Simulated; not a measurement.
# Simulated STM of H-type CrSeTe, 2 layers, 3R stacking, part 2 of 3

What would an STM show on H-type CrSeTe, 2 layers, 3R stacking at several biases?

Plane-wave DFT, r2SCAN-D4, built-in PAW (the session's first sound run).

So far. Step 2 (Relaxing the slab): The lattice constant a goes from 3.450 to 3.340 Å.

## 3. Band densities for the images

This step: plane-wave DFT, r2SCAN-D4, built-in PAW; Tersoff-Hamann images.

In the Tersoff-Hamann model the current follows the density of the states between the Fermi level and the bias, at the tip's place. That density is a faint tail, so the mesh is dense, empty bands are added and converged tightly, and narrow windows give the spectrum.

The cell differs from the one that the last finished run ended in (c 50.223 → 26.890 Å).

input.yaml

```yaml
crystal:
  lattice:
    - [3.3400032057, 0.0, 0.0]
    - [-1.6700016029, 2.8925276249, 0.0]
    - [0.0, 0.0, 26.8895987993]
  atoms:
    - { symbol: Te, position: [0.3333333333, 0.6666666667, 0.3161073567] }
    - { symbol: Cr, position: [0.0, 0.0, 0.3811919406] }
    - { symbol: Se, position: [0.3333333333, 0.6666666667, 0.4364228856] }
    - { symbol: Te, position: [0.6666666667, 0.3333333333, 0.5634750548] }
    - { symbol: Cr, position: [0.3333333333, 0.6666666667, 0.6286219768] }
    - { symbol: Se, position: [0.6666666667, 0.3333333333, 0.6838926433] }
kpoints:
  mp_grid: { grid: [24, 24, 1] }
hamiltonian:
  xc: r2scan
  dispersion: d4
scf:
  occupations: { method: fermi_dirac, width: 0.05 }
  convergence: { dr2_threshold: 1.0e-09 }
  n_extra_bands: 13
efield:
  axis: 3
  dipole_correction: true
  ramp_position: 0.97
  ramp_width: 0.06
output:
  band_densities:
    - { e_range: [-1.0, 0] }
    - { e_range: [-1.5, 0] }
    - { e_range: [-2.5, 0] }
    - { e_range: [0, 1.0] }
    - { e_range: [0, 1.5] }
    - { e_range: [0, 2.5] }
    - { e_range: [-3.0, -2.8] }
    - { e_range: [-2.8, -2.6] }
    - { e_range: [-2.6, -2.4] }
    - { e_range: [-2.4, -2.2] }
    - { e_range: [-2.2, -2.0] }
    - { e_range: [-2.0, -1.8] }
    - { e_range: [-1.8, -1.6] }
    - { e_range: [-1.6, -1.4] }
    - { e_range: [-1.4, -1.2] }
    - { e_range: [-1.2, -1.0] }
    - { e_range: [-1.0, -0.8] }
    - { e_range: [-0.8, -0.6] }
    - { e_range: [-0.6, -0.4] }
    - { e_range: [-0.4, -0.2] }
    - { e_range: [-0.2, 0.0] }
    - { e_range: [0.0, 0.2] }
    - { e_range: [0.2, 0.4] }
    - { e_range: [0.4, 0.6] }
    - { e_range: [0.6, 0.8] }
    - { e_range: [0.8, 1.0] }
    - { e_range: [1.0, 1.2] }
    - { e_range: [1.2, 1.4] }
    - { e_range: [1.4, 1.6] }
    - { e_range: [1.6, 1.8] }
    - { e_range: [1.8, 2.0] }
    - { e_range: [2.0, 2.2] }
    - { e_range: [2.2, 2.4] }
    - { e_range: [2.4, 2.6] }
    - { e_range: [2.6, 2.8] }
    - { e_range: [2.8, 3.0] }
  band_residual_tolerance: 0.0001
  dos: { projected: true, e_range: [-5, 4] }
  write_potential: true
  write_density: true
  volumetric_format: npy
```

Launch:

```console
$ dft run input.yaml --threads 4 --pin off --max-ram 6144MiB --backend cpu --events-out ev --progress --plain --runs-dir out
```

Numbers of over 12 decimals in the logs are rounded to 6 here.

The log of the run:

```text
[...]
Crystal: 6 atoms, lattice volume = 259.782 Å³
Basis set: ecut = 500 eV, 6495 PW (Γ), exchange–correlation on 100×100×800 points (64 copies of the dense FFT grid, shifted against one another)
Bands: 59, of which v1, the nominal top of the filled ones, is band 46 counted from 1 (45 counted from 0)
Symmetry: 6 space group operations
[...]
k-points: 61 of 576 (time reversal used)
[...]
SCF iter   1: F=—  HF=-31713.259330 eV  |F-HF|=—  |Δ(HF+E_count)|=         —  Δρ=1.41e-2  dr2=1.13e0  dr2_τ=4.23e-2  ethr=1.77e-3  p=0.002 e·Å  D=1.24e-3 V/Å  ΔV_dip=-0.03 eV  dr2_dipole=2.15e-1  V_vac-E_F(+/−)=4.38/4.41 eV  ⟨swp⟩=10.5  Hψ=16536  notcnv=0  defer=75
efield: sawtooth ramp at fractional position 0.9700 (set: `efield.ramp_position`, or a place that a band, a saddle search or an elastic batch's reference lends), width 0.0600; the density the first Hamiltonian is built on has a dipole p = 0.002 e·Å; the dipole correction subtracts the counter field D = 1.24e-3 V/Å, which shifts the + side's vacuum level by -0.03 eV against the − side's; the planar-averaged density in the ramp window peaks in size at 4.3e-5 e/Å³
[...]
SCF iter   2: F=—  HF=-31722.327306 eV  |F-HF|=—  |Δ(HF+E_count)|=    9.07e0  Δρ=1.64e-1  dr2=2.80e2  dr2_τ=2.00e0  ethr=1.23e-3  p=-0.274 e·Å  D=-1.91e-1 V/Å  ΔV_dip=5.14 eV  dr2_dipole=9.13e1  V_vac-E_F(+/−)=10.82/5.68 eV  ⟨swp⟩=4.8  Hψ=9293  notcnv=0  defer=222  recentre
[...]
SCF iter  24: F=-31713.211967 eV  HF=-31713.211967 eV  |F-HF|=7.64e-11  |Δ(HF+E_count)|=  5.89e-10  Δρ=1.72e-7  dr2=1.05e-10  dr2_τ=2.10e-12  ethr=1.00e-12  p=-0.069 e·Å  D=-4.82e-2 V/Å  ΔV_dip=1.29 eV  dr2_dipole=2.89e-12  V_vac-E_F(+/−)=5.49/4.19 eV  ⟨swp⟩=6.4  Hψ=9941  notcnv=0
SCF 1 converged in 24 iterations: F = -31713.211967 eV  dr2 = 1.05e-10
[...]
NSCF: frozen V_eff on 58 k-points
efield: sawtooth ramp at fractional position 0.9700 (kept from the solve that this one continues, or follows in the run), width 0.0600; the density the first Hamiltonian is built on has a dipole p = -0.069 e·Å; the dipole correction subtracts the counter field D = -4.82e-2 V/Å, which shifts the + side's vacuum level by +1.29 eV against the − side's; the planar-averaged density in the ramp window peaks in size at 9.2e-7 e/Å³
[...]
SCF converged after 24 iterations
[...]
Free energy (F): -31713.211967 eV
[...]
Internal energy: -31713.206835 eV  (E = F + TS)
E sigma→0 (E₀):  -31713.209401 eV
Entropy (-TS):   -0.005133 eV (-0.855 meV/atom)
Fermi energy:    3.299616 eV
Dipole field:    D = -0.048153 V/Å  (p = -0.069131 e·Å, saw-weighted, corrected)
Work function:   Φ+ = 5.4855 eV   Φ− = 4.1907 eV
Levels:          The Fermi level and band energies are counted from a zero that moves with the ramp; work functions are not
[...]
--- Band table (eV; the first three rows and the last of 61) ---
  k-point 0: bands = [... 42 lower, 2.3955, 2.3955, 2.9327, 3.2204, 5.4194, 5.4194, 5.8955, 5.8955, ... 9 higher]
  k-point 1: bands = [... 42 lower, 2.3655, 2.3735, 2.9389, 3.2110, 5.3291, 5.4065, 5.7978, 5.8829, ... 9 higher]
  k-point 2: bands = [... 42 lower, 2.2810, 2.3129, 2.9365, 3.1817, 5.1099, 5.3583, 5.5569, 5.7696, ... 9 higher]
  k-point 60: bands = [... 42 lower, 1.1631, 1.6105, 2.6799, 3.1150, 3.3610, 3.8014, 4.2580, 4.4133, ... 9 higher]
--- Band densities, each state counted as filled ---
  window                                       electrons  max residual (eV)  cut levels
  e_range: [-1, 0]                              3.819444             2.0e-6           0
  e_range: [-1.5, 0]                            6.013889             2.7e-6           0
  e_range: [-2.5, 0]                           12.680556             2.7e-6           0
  e_range: [0, 1]                               5.270833             4.3e-5           0
  e_range: [0, 1.5]                             7.847222             4.3e-5           0
  e_range: [0, 2.5]                            12.746528             4.1e-5           0
  e_range: [-3, -2.8]                           0.972222             1.8e-6           0
  e_range: [-2.8, -2.6]                         0.895833             1.5e-6           0
  e_range: [-2.6, -2.4]                         0.989583             1.6e-6           0
  e_range: [-2.4, -2.2]                         0.913194             1.8e-6           0
  e_range: [-2.2, -2]                           1.881944             1.8e-6           0
  e_range: [-2, -1.8]                           1.093750             2.4e-6           0
  e_range: [-1.8, -1.6]                         1.309028             2.7e-6           0
  e_range: [-1.6, -1.4]                         1.583333             2.4e-6           0
  e_range: [-1.4, -1.2]                         0.621528             2.7e-6           0
  e_range: [-1.2, -1]                           0.947917             1.1e-6           0
  e_range: [-1, -0.8]                           1.121528             1.2e-6           0
  e_range: [-0.8, -0.6]                         0.725694             1.3e-6           0
  e_range: [-0.6, -0.4]                         1.125000             1.4e-6           0
  e_range: [-0.4, -0.2]                         0.690972             1.2e-6           0
  e_range: [-0.2, 0]                            0.156250             2.0e-6           0
  e_range: [0, 0.2]                             0.173611             1.1e-5           0
  e_range: [0.2, 0.4]                           0.510417             1.1e-5           0
  e_range: [0.4, 0.6]                           1.600694             3.8e-5           0
  e_range: [0.6, 0.8]                           1.135417             3.2e-5           0
  e_range: [0.8, 1]                             1.850694             4.3e-5           0
  e_range: [1, 1.2]                             0.986111             2.3e-5           0
  e_range: [1.2, 1.4]                           1.048611             4.1e-5           0
  e_range: [1.4, 1.6]                           1.027778             3.2e-5           0
  e_range: [1.6, 1.8]                           1.187500             1.8e-5           0
  e_range: [1.8, 2]                             0.875000             2.4e-5           0
  e_range: [2, 2.2]                             0.725694             2.1e-5           0
  e_range: [2.2, 2.4]                           0.979167             2.1e-5           0
  e_range: [2.4, 2.6]                           1.288194             2.0e-5           0
  e_range: [2.6, 2.8]                           0.434028             2.1e-5           0
  e_range: [2.8, 3]                             1.312500             2.0e-5           0
```

Elapsed: 4.9 min, on 4 threads of Arm Neoverse N1, shared host; peak memory 1.9 GiB.

In the SCF lines HF is the Harris–Foulkes energy and dr2 the Hartree energy of the density residual, in eV; the loop may stop once dr2 is under the threshold and the program's other checks hold. Hψ counts applications of the Hamiltonian.

This step gave:

| Item | Value |
| --- | --- |
| energy at zero smearing | -31713.2094 eV |
| dipole along the normal | -0.06913 e·Å |
| decay constant at -1 V | 1.276 Å⁻¹ |
| decay constant at -1.5 V | 1.307 Å⁻¹ |
| decay constant at -2.5 V | 1.366 Å⁻¹ |
| decay constant at +1 V | 1.310 Å⁻¹ |
| decay constant at +1.5 V | 1.230 Å⁻¹ |
| decay constant at +2.5 V | 1.120 Å⁻¹ |
| step between the vacuum levels | 1.295 eV |

Tip height over the top atom over a1 and a2. Constant current at the density 5.558e-06 e/Å^3, sample bias +1.5 V.

Values in Å, 12 rows by 16 columns, each cell a mean:
```
3.996 3.996 3.995 3.994 3.994 3.993 3.992 3.992 3.992 3.993 3.994 3.994 3.995 3.996 3.996 3.996
3.997 3.995 3.992 3.988 3.985 3.983 3.982 3.982 3.982 3.985 3.988 3.991 3.994 3.996 3.998 3.998
3.997 3.993 3.988 3.983 3.978 3.975 3.974 3.975 3.978 3.983 3.988 3.993 3.998 4.001 4.001 4.001
3.998 3.992 3.984 3.978 3.973 3.971 3.971 3.975 3.980 3.987 3.995 4.001 4.005 4.007 4.007 4.004
3.999 3.991 3.983 3.976 3.972 3.972 3.975 3.981 3.988 3.997 4.004 4.011 4.013 4.014 4.012 4.007
3.999 3.991 3.983 3.978 3.976 3.978 3.983 3.991 3.999 4.009 4.015 4.020 4.021 4.020 4.015 4.009
3.999 3.991 3.985 3.982 3.983 3.987 3.993 4.003 4.011 4.019 4.024 4.027 4.026 4.023 4.016 4.009
3.999 3.993 3.988 3.988 3.991 3.997 4.004 4.013 4.020 4.026 4.029 4.030 4.027 4.022 4.015 4.008
3.998 3.994 3.992 3.994 3.998 4.004 4.011 4.018 4.024 4.028 4.029 4.028 4.024 4.018 4.011 4.005
3.997 3.995 3.996 3.998 4.003 4.008 4.013 4.018 4.022 4.024 4.024 4.021 4.017 4.012 4.006 4.001
3.996 3.996 3.997 4.000 4.003 4.007 4.011 4.014 4.015 4.015 4.014 4.012 4.009 4.005 4.001 3.998
3.996 3.996 3.997 3.999 4.000 4.002 4.003 4.004 4.004 4.004 4.003 4.002 4.000 3.999 3.997 3.996
```
Columns: a1 from 0 to 0.96; rows upwards: a2 from 0 to 0.96.

Tip height over the top atom over a1 and a2. Constant current at the density 5.057e-04 e/Å^3, sample bias -1.5 V.

Ten even steps from '_' (2.04 Å) to '@' (2.73 Å):
```
--==========++++++**************++++++==========--
==============++++++++++++++++++++================
==================================================
==========------------------------================
++======------::::::::::::::------======++++++++++
++++====----::............::----====++++++******++
**++++==--::....______....::--==++++**************
**++++==--::..________..::--==++++****##########**
****++==--::..______..::--==++****################
****++==--::..____..::--==++****####%%%%%%%%%%####
##**++==--::......::--==++**####%%%%%%%%%%%%%%%%##
##**++==--::....::--==++**####%%%%%%@@@@@@%%%%%%##
##**++==--::::::--==++**####%%%%@@@@@@@@@@@@%%%%##
##**++==--------==++**####%%%%@@@@@@@@@@@@@@%%%%##
****++==------==++****##%%%%@@@@@@@@@@@@@@@@%%%%##
**++++==----==++++**##%%%%@@@@@@@@@@@@@@@@@@%%%%##
**++==========++**####%%%%@@@@@@@@@@@@@@@@%%%%####
**++========++****##%%%%@@@@@@@@@@@@@@@@@@%%%%##**
++==========++**####%%%%@@@@@@@@@@@@@@@@%%%%####**
++========++++**####%%%%@@@@@@@@@@@@@@%%%%####**++
==========++****####%%%%%%@@@@@@@@%%%%%%####****++
==========++****####%%%%%%%%%%%%%%%%%%####****++==
==========++****######%%%%%%%%%%%%######****++====
----======++++****##################****++++======
----======++++********########********++++======--
```
Columns: a1 from 0 to 0.96; rows upwards: a2 from 0 to 0.96.

Tip height over the top atom over a1 and a2. Constant current at the density 8.621e-04 e/Å^3, sample bias -2.5 V.

Ten even steps from '0' (2.04 Å) to '9' (2.74 Å):
```
3333444555666665554443333
3333344455555555444333333
3333334444444444433333333
4433333333333333333344444
4443332222222223334444554
5444322111111223444555555
5544321100011234455666666
6554321000012345566677766
6554321000123455677777777
6654321001234566778888877
7654321112345677888888887
7654321123456778889998887
7654322234567788999999887
7654322345677889999999887
6554333455678899999999887
6544334456788999999999887
6543334567788999999998877
5443344567889999999998876
5433345667889999999988766
4433445677889999999887765
4333445677888999988877654
3333455677888888888776554
3333455667788888877665543
3333445667777777776654433
2333445566677776665544333
```
Columns: a1 from 0 to 0.96; rows upwards: a2 from 0 to 0.96.

Tip height over the top atom over a1 and a2. Constant current at the density 1.355e-05 e/Å^3, sample bias -2.5 V.

Ten even steps from '0' (3.91 Å) to '9' (4.09 Å):
```
2222333344444444433332222
2222333333333333333322222
2222222222222222222222222
3332222211111122222333333
3332221111111112223333333
3332211000000112233344444
4332210000000122334455554
4432110000001123445555555
5432110000011234556666665
5432110000112345666777666
5432110001123456677777766
5432110011234567788888776
5432111112345678889988876
5432211223456788999998876
5432222234567889999998876
5432222345667899999998766
4332223345678899999988765
4332233456678999999987665
3332333456778999999877654
3322334556778899988776554
3222334556778888887765543
2222334556677888776655433
2222334556667777666554332
2222334455666666655443322
2222333445555555544333222
```
Columns: a1 from 0 to 0.96; rows upwards: a2 from 0 to 0.96.

Density over a1 and a2. Constant height 4 Å over the top atom, sample bias +1 V.

Ten even steps from '_' (1.69 × 1e-6 e/Å³) to '@' (2.09 × 1e-6 e/Å³):
```
**++++++++++++======================++++++++++++**
++++++++++======----------------======++++++++++**
++++++======----::::::::::::::----======++++++****
++++++==----::::............::::----==++++++******
++++====--::::....______....::::--====++++********
++++==--::::..____________..::::--==++++**********
++====--::..______________..::--====++************
++==--::....____________....::--==++******##******
++==--::..______________..::--==++****########****
++==--::..____________..::--==++****##########****
++==--::..__________..::--==++****##%%%%%%%%##****
++==--::....____....::--==++****##%%%%%%%%%%##****
++==--::..........::--==++****##%%%%@@@@%%%%##****
++==--::::::::::::--==++****##%%@@@@@@@@@@%%##****
++==----::::::----==++****##%%@@@@@@@@@@@@%%##****
++====--------====++****##%%@@@@@@@@@@@@@@%%##****
++======--======++****##%%%%@@@@@@@@@@@@%%%%##****
++++========++++****##%%%%@@@@@@@@@@@@@@%%%%##****
++++++==++++++****####%%%%@@@@@@@@@@@@%%%%####****
++++++++++++******####%%%%%%@@@@@@%%%%%%####******
++++++++++******######%%%%%%%%%%%%%%%%######******
++++++++**********######################**********
++++++********************************************
**************************************************
****++++++++++++++++++++++++++++++++++++++++++++**
```
Columns: a1 from 0 to 0.96; rows upwards: a2 from 0 to 0.96.

Table of local density of states 4 A over the top atom by energy, zero at the Fermi level of the run, which the smearing sets inside the gap; values in e/(Å³ eV):

```csv
energy (eV),mean over the cell,over Se (atom 6),over Cr (atom 5)
-2.90,1.9e-6,2.2e-6,1.9e-6
-2.70,1.5e-6,1.8e-6,1.4e-6
-2.50,1.4e-6,1.8e-6,1.4e-6
-2.30,1.8e-6,2.2e-6,1.6e-6
-2.10,2.8e-6,3.6e-6,2.3e-6
-1.90,4.7e-6,5.2e-6,4.4e-6
-1.70,3.6e-6,8.1e-6,1.1e-6
-1.50,8.2e-6,1.3e-5,5.0e-6
-1.30,2.7e-6,3.8e-6,2.1e-6
-1.10,8.8e-7,1.4e-6,5.3e-7
-0.90,5.6e-7,7.6e-7,4.4e-7
-0.70,2.4e-6,3.6e-6,1.3e-6
-0.50,7.7e-6,1.1e-5,5.4e-6
-0.30,1.7e-5,1.9e-5,1.5e-5
-0.10,1.5e-5,1.6e-5,1.4e-5
0.10,5.4e-11,8.7e-11,3.6e-11
0.30,2.6e-9,4.8e-9,1.7e-9
0.50,2.8e-7,3.6e-7,2.2e-7
0.70,5.2e-7,7.1e-7,5.2e-7
0.90,8.7e-6,9.4e-6,7.7e-6
1.10,4.2e-6,5.3e-6,3.5e-6
1.30,6.0e-6,6.4e-6,5.7e-6
1.50,1.4e-5,1.4e-5,1.4e-5
1.70,5.2e-5,5.2e-5,4.9e-5
1.90,5.1e-5,5.1e-5,5.0e-5
2.10,2.0e-5,2.0e-5,1.9e-5
2.30,1.3e-5,1.4e-5,1.2e-5
2.50,8.4e-6,1.0e-5,7.9e-6
2.70,7.3e-6,1.1e-5,7.1e-6
2.90,4.0e-5,5.7e-5,4.0e-5
```

States from -1 to 0 eV. The planar mean of the window's density by height over the top atom:

```csv
height over the top atom (Å),planar mean of the window's density (e/Å³)
1.50,0.00446
1.75,0.00245
2.00,0.00133
2.25,7.1e-4
2.50,3.8e-4
2.75,2.0e-4
3.00,1.1e-4
3.25,5.7e-5
3.50,3.0e-5
3.75,1.6e-5
4.00,8.4e-6
4.25,4.4e-6
4.50,2.3e-6
4.75,1.2e-6
5.00,6.5e-7
5.25,3.5e-7
5.50,1.8e-7
5.75,9.6e-8
6.00,5.1e-8
6.25,2.7e-8
6.50,1.4e-8
6.75,7.6e-9
```

Projected DOS per atom over height of the atomic layer and energy from the Fermi level. Layers: Te Cr Se Te Cr Se from below.

Ten even steps from '_' (0.00 states/eV) to '@' (4.10 states/eV), each cell a mean:
```
____________
____________
______--==::
----..__....
..::..__::..
__::....==::
..--..__--__
..--__..@@__
..@@____..__
__..________
________**..
__++____::__
__--__..--__
..--__----::
----::..--::
..::::..::::
..::::......
..::::......
..........::
..__..::..::
::..::..__..
..__......--
```
Columns: height of the atomic layer (Å) from 8.5 to 18.4 (not evenly spaced); rows upwards: energy from the Fermi level (eV) from -4.97 to 3.92.

Band density in the ca plane at fractional y = 0.667, with atoms of Te and Se and Cr within 0.2 Å of it.

Ten steps, logarithmic in the rise over the least value, from '0' (0.0 Å⁻³) to '9' (1.6 Å⁻³), each cell a mean:
```
11111111111111111111111243222111111122222232
11111111111111111111111244222111111122222222
11111111111111111111112233222221111122222233
11111111111111111112222222222222211112222355
11111111111111111111112222222233211111223578
11111111111111111111111111220033211111235799
11111111111111111111111111221133211111224799
11111111111111111111222222222232211111223467
11111111111111111112222233222222111122222344
```
Columns run along c (16.0 Å, from fractional 0.05 to 0.65 of the cell), rows up along a (3.3 Å). Atoms in or near the plane, at fractional coordinates: Te at (0.32, 0.33), Se at (0.44, 0.33), Cr at (0.63, 0.33).

(Part 2 of 3 ends here.)

[Logs are printed without paths, hosts, clocks, repeated set-up lines and the standing remarks that a program may print on its own settings, such as how far it seeks lower states.]

[Hosts, paths, dates, database ids (printed as entryN), source tags and the programs' standing remarks are cut or masked in the printed files.]
